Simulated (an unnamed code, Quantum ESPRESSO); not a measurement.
# TiZn in the Bh ordering: electron–phonon coupling with Quantum ESPRESSO, part 2 of 4

Each step names its level of theory.

So far. Step 2 (Relaxing tightly for phonons): The largest force is now zero by symmetry and the largest stress component 0.0049 GPa. Step 3 (Ground state with pw.x): With these potentials, mesh and smearing the cell is at -0.36 GPa. The relaxed cell has a = 2.655, c = 4.704 Å (conventional setting).

The structure was built from a prototype and need not be the compound's stable phase.

**4. Second program, linear response: cold smearing of 0.2 eV**

Level of this step: DFT LDA, scalar-relativistic, plane waves, GBRV ultrasoft pseudopotentials (Quantum ESPRESSO).

ph.x gives each mode's frequency and linewidth; λ of a mode follows from Gaussian double-delta sums over the k mesh, here at four widths.

ph.in

```
phonons and couplings
&inputph
   prefix = 'x'
   outdir = './tmp'
   tr2_ph = 1.0d-15
   fildyn = 'x.dyn'
   fildvscf = 'dvscf'
   ldisp = .true.
   nq1 = 2
   nq2 = 2
   nq3 = 2
   electron_phonon = 'simple'
   el_ph_ngauss = 0
   el_ph_sigma = 0.00734986
   el_ph_nsigma = 4
   alpha_mix(1) = 0.5
   amass(1) = 47.867
   amass(2) = 65.38
/
```

The run is started by

```console
$ OMP_NUM_THREADS=1 mpirun -n 4 ph.x -nk 4 -in ph.in > ph.x.log
```

The log of the run:

```text
[banner, memory and clock lines left out]
Program PHONON v.7.5

     ./tmp/x.save/

     IMPORTANT: XC functional enforced from input :
     Exchange-correlation= PZ
                           (   1   1   0   0   0   0   0)
     Any further DFT definition will be discarded
     Please, verify this is what you really want

     G-vector sticks info

     Check: negative core charge=   -0.000004

     negative rho (up, down):  3.074E-04 0.000E+00
     Reading collected, re-writing distributed wavefunctions in ./tmp/

     Dynamical matrices for ( 2, 2, 2)  uniform grid of q-points
     (   4 q-points):
       N         xq(1)         xq(2)         xq(3)
       1   0.000000000   0.000000000   0.000000000
       2   0.000000000   0.000000000  -0.282159200
       3  -0.000000585  -0.577350269   0.000000000
       4  -0.000000585  -0.577350269  -0.282159200

     Number and degeneracy of irreps per q-point
       N         xq(1)         xq(2)         xq(3)   N irreps
Eigenvectors exchange needed    1    3
Eigenvectors exchange needed    3    4
       1   0.000000000   0.000000000   0.000000000       4
        2   2   1   1
       2   0.000000000   0.000000000  -0.282159200       4
        1   1   2   2
       3  -0.000000585  -0.577350269   0.000000000       6
     No degeneracy
       4  -0.000000585  -0.577350269  -0.282159200       6
     No degeneracy

     Saving dvscf to file. Distribute only q points, not irreducible representations.

     Calculation of q =    0.0000000   0.0000000   0.0000000

     phonons and couplings

     bravais-lattice index     =            0
     lattice parameter (alat)  =       5.0168  a.u.
     unit-cell volume          =     193.7744 (a.u.)^3
     number of atoms/cell      =            2
     number of atomic types    =            2
     kinetic-energy cut-off    =      52.0000  Ry
     charge density cut-off    =     416.0000  Ry
     convergence threshold     =      1.0E-15
     beta                      =       0.5000
     number of iterations used =            4
     Exchange-correlation= PZ
                           (   1   1   0   0   0   0   0)

     celldm(1)=    5.01684  celldm(2)=    0.00000  celldm(3)=    0.00000
     celldm(4)=    0.00000  celldm(5)=    0.00000  celldm(6)=    0.00000

     crystal axes: (cart. coord. in units of alat)
               a(1) = (  1.0000 -0.0000  0.0000 )
               a(2) = ( -0.5000  0.8660  0.0000 )
               a(3) = (  0.0000  0.0000  1.7720 )

     reciprocal axes: (cart. coord. in units 2 pi/alat)
               b(1) = (  1.0000  0.5773 -0.0000 )
               b(2) = (  0.0000  1.1547 -0.0000 )
               b(3) = ( -0.0000 -0.0000  0.5643 )

     Atoms inside the unit cell:

     Cartesian axes

     site n.  atom      mass           positions (alat units)
        1  Ti     47.8670   tau(    1) = (    0.00000    0.57735    0.44301  )
        2  Zn     65.3800   tau(    2) = (    0.50000    0.28867    1.32904  )

     Computing dynamical matrix for
                    q = (   0.0000000   0.0000000   0.0000000 )

      7 Sym.Ops. (with q -> -q+G )

     G cutoff =  265.2122  (  27801 G-vectors)     FFT grid: ( 36, 36, 60)
     G cutoff =  132.6061  (   9869 G-vectors)  smooth grid: ( 24, 24, 48)

     number of k points=    54  Marzari-Vanderbilt smearing, width (Ry)=  0.0147

     PseudoPot. # 1 for Ti read from file:
     ./pseudo/Ti.upf
     Pseudo is Ultrasoft + core correction, Zval = 12.0
     Using radial grid of  851 points,  6 beta functions with:
                l(1) =   0
                l(2) =   0
                l(3) =   1
                l(4) =   1
                l(5) =   2
                l(6) =   2
     Q(r) pseudized with  6 coefficients,  rinner =    1.000   1.000   1.000
                                                       1.000   1.000

     PseudoPot. # 2 for Zn read from file:
     ./pseudo/Zn.upf
     Pseudo is Ultrasoft, Zval = 20.0
     Using radial grid of  943 points,  6 beta functions with:
                l(1) =   0
                l(2) =   0
                l(3) =   1
                l(4) =   1
                l(5) =   2
                l(6) =   2
     Q(r) pseudized with  8 coefficients,  rinner =    1.100   1.100   1.100
                                                       1.100   1.100

     Mode symmetry, C_3h (-6)   point group:

     Atomic displacements:
     There are    4 irreducible representations

     Representation     1      2 modes -  To be done

     Representation     2      2 modes -  To be done

     Representation     3      1 modes -  To be done

     Representation     4      1 modes -  To be done

     Alpha used in Ewald sum =   2.8000

     negative rho (up, down):  3.074E-04 0.000E+00

     Representation #   1 modes #   1   2

     Self-consistent Calculation

     Pert. #  1: Fermi energy shift (Ry) =     7.2280E-19     6.2693E-38
     Pert. #  2: Fermi energy shift (Ry) =     1.0119E-18     3.1347E-38

      thresh= 1.000E-02 alpha_mix =  0.500 |ddv_scf|^2 =  1.711E-05

     Pert. #  1: Fermi energy shift (Ry) =    -1.4456E-19     3.9183E-39
     Pert. #  2: Fermi energy shift (Ry) =    -1.4456E-19     1.9592E-39

      thresh= 4.136E-04 alpha_mix =  0.500 |ddv_scf|^2 =  2.148E-06

     Pert. #  1: Fermi energy shift (Ry) =     0.0000E+00    -9.7958E-40
     Pert. #  2: Fermi energy shift (Ry) =    -5.7824E-19    -4.8979E-40

      thresh= 1.465E-04 alpha_mix =  0.500 |ddv_scf|^2 =  5.618E-09

     Pert. #  1: Fermi energy shift (Ry) =    -5.7824E-19    -2.4489E-40
     Pert. #  2: Fermi energy shift (Ry) =    -5.7824E-19    -1.2245E-40

      thresh= 7.495E-06 alpha_mix =  0.500 |ddv_scf|^2 =  6.322E-11

     Pert. #  1: Fermi energy shift (Ry) =    -8.6736E-19     3.8265E-42
     Pert. #  2: Fermi energy shift (Ry) =    -8.6736E-19     1.9132E-42

      thresh= 7.951E-07 alpha_mix =  0.500 |ddv_scf|^2 =  2.330E-12

     Pert. #  1: Fermi energy shift (Ry) =    -8.6736E-19    -9.5662E-43
     Pert. #  2: Fermi energy shift (Ry) =    -1.0119E-18    -4.7831E-43

      thresh= 1.526E-07 alpha_mix =  0.500 |ddv_scf|^2 =  1.390E-13

     Pert. #  1: Fermi energy shift (Ry) =    -2.8912E-19    -3.8265E-42
     Pert. #  2: Fermi energy shift (Ry) =    -1.1565E-18    -1.9132E-42

      thresh= 3.729E-08 alpha_mix =  0.500 |ddv_scf|^2 =  1.267E-15

     Pert. #  1: Fermi energy shift (Ry) =    -5.7824E-19    -1.9132E-42
     Pert. #  2: Fermi energy shift (Ry) =    -1.4456E-18    -9.5662E-43

      thresh= 3.559E-09 alpha_mix =  0.500 |ddv_scf|^2 =  1.072E-16

     End of self-consistent calculation

     Convergence has been achieved

     Representation #   2 modes #   3   4

     Self-consistent Calculation

[...]
1.100   1.100

     atomic species   valence    mass     pseudopotential
     Ti               12.00    47.86700     Ti( 1.00)
     Zn               20.00    65.38000     Zn( 1.00)

      6 Sym. Ops. (no inversion) found

   Cartesian axes

     site n.     atom                  positions (alat units)
         1        Ti     tau(   1) = (   0.0000006   0.5773503   0.4430123  )
         2        Zn     tau(   2) = (   0.5000003   0.2886746   1.3290369  )

     number of k points=   312  Marzari-Vanderbilt smearing, width (Ry)=  0.0147

     Number of k-points >= 100: set verbosity='high' to print them.

     Dense  grid:    27801 G-vectors     FFT dimensions: (  36,  36,  60)

     Smooth grid:     9869 G-vectors     FFT dimensions: (  24,  24,  48)

     Check: negative core charge=   -0.000004

     The potential is recalculated from file :
     ./tmp/_ph0/x.q_4/x.save/charge-density

     negative rho (up, down):  3.074E-04 0.000E+00
     Starting wfcs are   23 atomic +    3 random wfcs

     Band Structure Calculation
     Davidson diagonalization with overlap

     ethr =  3.13E-11,  avg # of iterations = 14.2

     End of band structure calculation

     Number of k-points >= 100: set verbosity='high' to print the bands.

     the Fermi energy is    15.0374 ev

     Writing config to output data dir ./tmp/_ph0/x.q_4/x.save/ :
     XML data file

     phonons and couplings

     bravais-lattice index     =            0
     lattice parameter (alat)  =       5.0168  a.u.
     unit-cell volume          =     193.7744 (a.u.)^3
     number of atoms/cell      =            2
     number of atomic types    =            2
     kinetic-energy cut-off    =      52.0000  Ry
     charge density cut-off    =     416.0000  Ry
     convergence threshold     =      1.0E-15
     beta                      =       0.5000
     number of iterations used =            4
     Exchange-correlation= PZ
                           (   1   1   0   0   0   0   0)

     celldm(1)=    5.01684  celldm(2)=    0.00000  celldm(3)=    0.00000
     celldm(4)=    0.00000  celldm(5)=    0.00000  celldm(6)=    0.00000

     crystal axes: (cart. coord. in units of alat)
               a(1) = (  1.0000 -0.0000  0.0000 )
               a(2) = ( -0.5000  0.8660  0.0000 )
               a(3) = (  0.0000  0.0000  1.7720 )

     reciprocal axes: (cart. coord. in units 2 pi/alat)
               b(1) = (  1.0000  0.5773 -0.0000 )
               b(2) = (  0.0000  1.1547 -0.0000 )
               b(3) = ( -0.0000 -0.0000  0.5643 )

     Atoms inside the unit cell:

     Cartesian axes

     site n.  atom      mass           positions (alat units)
        1  Ti     47.8670   tau(    1) = (    0.00000    0.57735    0.44301  )
        2  Zn     65.3800   tau(    2) = (    0.50000    0.28867    1.32904  )

     Computing dynamical matrix for
                    q = (  -0.0000006  -0.5773503  -0.2821592 )

      3 Sym.Ops. (with q -> -q+G )

     G cutoff =  265.2122  (  27801 G-vectors)     FFT grid: ( 36, 36, 60)
     G cutoff =  132.6061  (   9869 G-vectors)  smooth grid: ( 24, 24, 48)

     number of k points=   312  Marzari-Vanderbilt smearing, width (Ry)=  0.0147

     PseudoPot. # 1 for Ti read from file:
     ./pseudo/Ti.upf
     Pseudo is Ultrasoft + core correction, Zval = 12.0
     Using radial grid of  851 points,  6 beta functions with:
[...]
l(5) =   2
                l(6) =   2
     Q(r) pseudized with  6 coefficients,  rinner =    1.000   1.000   1.000
                                                       1.000   1.000

     PseudoPot. # 2 for Zn read from file:
     ./pseudo/Zn.upf
     Pseudo is Ultrasoft, Zval = 20.0
     Using radial grid of  943 points,  6 beta functions with:
                l(1) =   0
                l(2) =   0
                l(3) =   1
                l(4) =   1
                l(5) =   2
                l(6) =   2
     Q(r) pseudized with  8 coefficients,  rinner =    1.100   1.100   1.100
                                                       1.100   1.100

     Atomic displacements:
     There are    6 irreducible representations

     Representation     1      1 modes -  To be done

     Representation     2      1 modes -  To be done

     Representation     3      1 modes -  To be done

     Representation     4      1 modes -  To be done

     Representation     5      1 modes -  To be done

     Representation     6      1 modes -  To be done

     Alpha used in Ewald sum =   2.8000

     negative rho (up, down):  3.074E-04 0.000E+00

     Representation #   1 mode #   1

     Self-consistent Calculation

[...]
End of self-consistent calculation

     Convergence has been achieved

     Representation #   2 mode #   2

     Self-consistent Calculation

[...]
End of self-consistent calculation

     Convergence has been achieved

     Representation #   3 mode #   3

     Self-consistent Calculation

[...]
End of self-consistent calculation

     Convergence has been achieved

     Representation #   4 mode #   4

     Self-consistent Calculation

[...]
End of self-consistent calculation

     Convergence has been achieved

     Representation #   5 mode #   5

     Self-consistent Calculation

[...]
End of self-consistent calculation

     Convergence has been achieved

     Representation #   6 mode #   6

     Self-consistent Calculation

[...]
thresh= 6.842E-04 alpha_mix =  0.500 |ddv_scf|^2 =  1.673E-06

      thresh= 1.293E-04 alpha_mix =  0.500 |ddv_scf|^2 =  1.499E-07

      thresh= 3.871E-05 alpha_mix =  0.500 |ddv_scf|^2 =  2.261E-08

      thresh= 1.504E-05 alpha_mix =  0.500 |ddv_scf|^2 =  9.808E-10

      thresh= 3.132E-06 alpha_mix =  0.500 |ddv_scf|^2 =  4.934E-11

      thresh= 7.025E-07 alpha_mix =  0.500 |ddv_scf|^2 =  2.469E-12

      thresh= 1.571E-07 alpha_mix =  0.500 |ddv_scf|^2 =  2.598E-14

      thresh= 1.612E-08 alpha_mix =  0.500 |ddv_scf|^2 =  9.234E-16

     End of self-consistent calculation

     Convergence has been achieved

     Number of q in the star =    3
     List of q in the star:
          1  -0.000000585  -0.577350269  -0.282159200
          2  -0.499999708   0.288675641  -0.282159200
          3   0.500000292   0.288674628  -0.282159200

     Diagonalizing the dynamical matrix

     q = (   -0.000000585  -0.577350269  -0.282159200 )

 **************************************************************************
     freq (    1) =       3.401487 [THz] =     113.461388 [cm-1]
     freq (    2) =       3.822837 [THz] =     127.516104 [cm-1]
     freq (    3) =       5.146936 [THz] =     171.683290 [cm-1]
     freq (    4) =       5.402909 [THz] =     180.221644 [cm-1]
     freq (    5) =       6.203451 [THz] =     206.924868 [cm-1]
     freq (    6) =       7.443959 [THz] =     248.303743 [cm-1]
 **************************************************************************

     Gaussian Broadening:   0.007 Ry, ngauss=   0
     DOS =  5.130396 states/spin/Ry/Unit Cell at Ef= 15.063097 eV
     double delta at Ef =163.910084
[...]
Gaussian Broadening:   0.015 Ry, ngauss=   0
     DOS =  6.050057 states/spin/Ry/Unit Cell at Ef= 15.046503 eV
     double delta at Ef =119.729029
[...]
Gaussian Broadening:   0.022 Ry, ngauss=   0
     DOS =  7.600371 states/spin/Ry/Unit Cell at Ef= 15.031422 eV
     double delta at Ef =159.418403
[...]
lambda(    5)=  0.3349   gamma=   93.54 GHz
     lambda(    6)=  0.1308   gamma=   52.59 GHz

     Gaussian Broadening:   0.029 Ry, ngauss=   0
     DOS =  9.152957 states/spin/Ry/Unit Cell at Ef= 15.025898 eV
     double delta at Ef =213.484376
     lambda(    1)=  0.0135   gamma=    1.36 GHz
     lambda(    2)=  0.5082   gamma=   64.92 GHz
     lambda(    3)=  0.0485   gamma=   11.23 GHz
     lambda(    4)=  0.3908   gamma=   99.71 GHz
     lambda(    5)=  0.3668   gamma=  123.38 GHz
     lambda(    6)=  0.1424   gamma=   68.96 GHz
```

Numbers from this step:

- highest frequency, solved or plainly interpolated: 257.2 cm⁻¹
- omega log against width: 22.34, 21.01, 20.9, 20.95 meV, at widths 0.1 to 0.4 eV

As ph.x prints them, no sum rule imposed; at the zone centre the sum is no linewidth. Double-delta sums:

| q1 | q2 | q3 | star | mode | omega (meV) | lambda_q, sigma 0.1 eV | lambda_q, sigma 0.2 eV | lambda_q, sigma 0.3 eV | lambda_q, sigma 0.4 eV | half width at sigma 0.2 (meV) |
| --- | --- | --- | --- | --- | --- | --- | --- | --- | --- | --- |
| 0 | 0 | 0 | 1 | 1 | -1.956 | 0 | 0 | 0 | 0 | 0 |
| 0 | 0 | 0 | 1 | 2 | -1.671 | 0 | 0 | 0 | 0 | 0 |
| 0 | 0 | 0 | 1 | 3 | -1.671 | 0 | 0 | 0 | 0 | 0 |
| 0 | 0 | 0 | 1 | 4 | 15.86 | 0.153 | 0.094 | 0.0519 | 0.039 | 0.033 |
| 0 | 0 | 0 | 1 | 5 | 15.86 | 0.153 | 0.094 | 0.0519 | 0.039 | 0.033 |
| 0 | 0 | 0 | 1 | 6 | 31.89 | 0 | 1.00e-4 | 0.0014 | 0.0041 | 1.24e-4 |
| 0 | 0 | 0.5 | 1 | 1 | 9.46 | 0 | 0.0018 | 0.02 | 0.036 | 2.48e-4 |
| 0 | 0 | 0.5 | 1 | 2 | 9.46 | 0 | 0.0018 | 0.02 | 0.036 | 2.48e-4 |
| 0 | 0 | 0.5 | 1 | 3 | 12.19 | 1.00e-4 | 0.0114 | 0.0262 | 0.0428 | 0.002357 |
| 0 | 0 | 0.5 | 1 | 4 | 12.19 | 1.00e-4 | 0.0114 | 0.0262 | 0.0428 | 0.002357 |
| 0 | 0 | 0.5 | 1 | 5 | 21.21 | 0 | 0.0019 | 0.0088 | 0.0136 | 0.001199 |
| 0 | 0 | 0.5 | 1 | 6 | 26.61 | 0 | 8.00e-4 | 0.0076 | 0.0149 | 7.86e-4 |
| 0 | 0.5 | 0 | 3 | 1 | 12.18 | 0.2832 | 0.1761 | 0.1723 | 0.1718 | 0.03652 |
| 0 | 0.5 | 0 | 3 | 2 | 17.46 | 0 | 0.0058 | 0.0312 | 0.0513 | 0.002481 |
| 0 | 0.5 | 0 | 3 | 3 | 22.75 | 0.1841 | 0.3534 | 0.3508 | 0.3293 | 0.2555 |
| 0 | 0.5 | 0 | 3 | 4 | 22.79 | 0.0524 | 0.3368 | 0.5135 | 0.5753 | 0.2445 |
| 0 | 0.5 | 0 | 3 | 5 | 24.14 | 0.0235 | 0.0561 | 0.0807 | 0.0888 | 0.04566 |
| 0 | 0.5 | 0 | 3 | 6 | 31.26 | 0 | 0.0114 | 0.0621 | 0.102 | 0.01551 |
| 0 | 0.5 | 0.5 | 3 | 1 | 14.07 | 0.0324 | 0.01 | 0.0099 | 0.0135 | 0.002771 |
| 0 | 0.5 | 0.5 | 3 | 2 | 15.81 | 0.0097 | 0.3529 | 0.4898 | 0.5082 | 0.1232 |
| 0 | 0.5 | 0.5 | 3 | 3 | 21.29 | 0.1773 | 0.0546 | 0.0432 | 0.0485 | 0.03457 |
| 0 | 0.5 | 0.5 | 3 | 4 | 22.34 | 0.0212 | 0.3753 | 0.4134 | 0.3908 | 0.2618 |
| 0 | 0.5 | 0.5 | 3 | 5 | 25.66 | 0.0052 | 0.2227 | 0.3349 | 0.3668 | 0.2048 |
| 0 | 0.5 | 0.5 | 3 | 6 | 30.79 | 0.5987 | 0.1829 | 0.1308 | 0.1424 | 0.2422 |

Mean over the q mesh without its centre; few wavevectors enter, so none of the widths can be taken as converged. The coupling constant λ, lambda by Gaussian width:

| Gaussian width (eV) | coupling constant λ, lambda |
| --- | --- |
| 0.100 | 0.595 |
| 0.200 | 0.920 |
| 0.300 | 1.14 |
| 0.400 | 1.22 |

λ runs from 0.595 at 0.1 eV to 1.22 at 0.4 eV.

(Part 2 of 4 ends here.)

[Logs are printed without paths, hosts, clocks, repeated set-up lines and the standing remarks that a program may print on its own settings, such as how far it seeks lower states.]

[Hosts, paths, dates, database ids (printed as entryN), source tags and the programs' standing remarks are cut or masked in the printed files.]
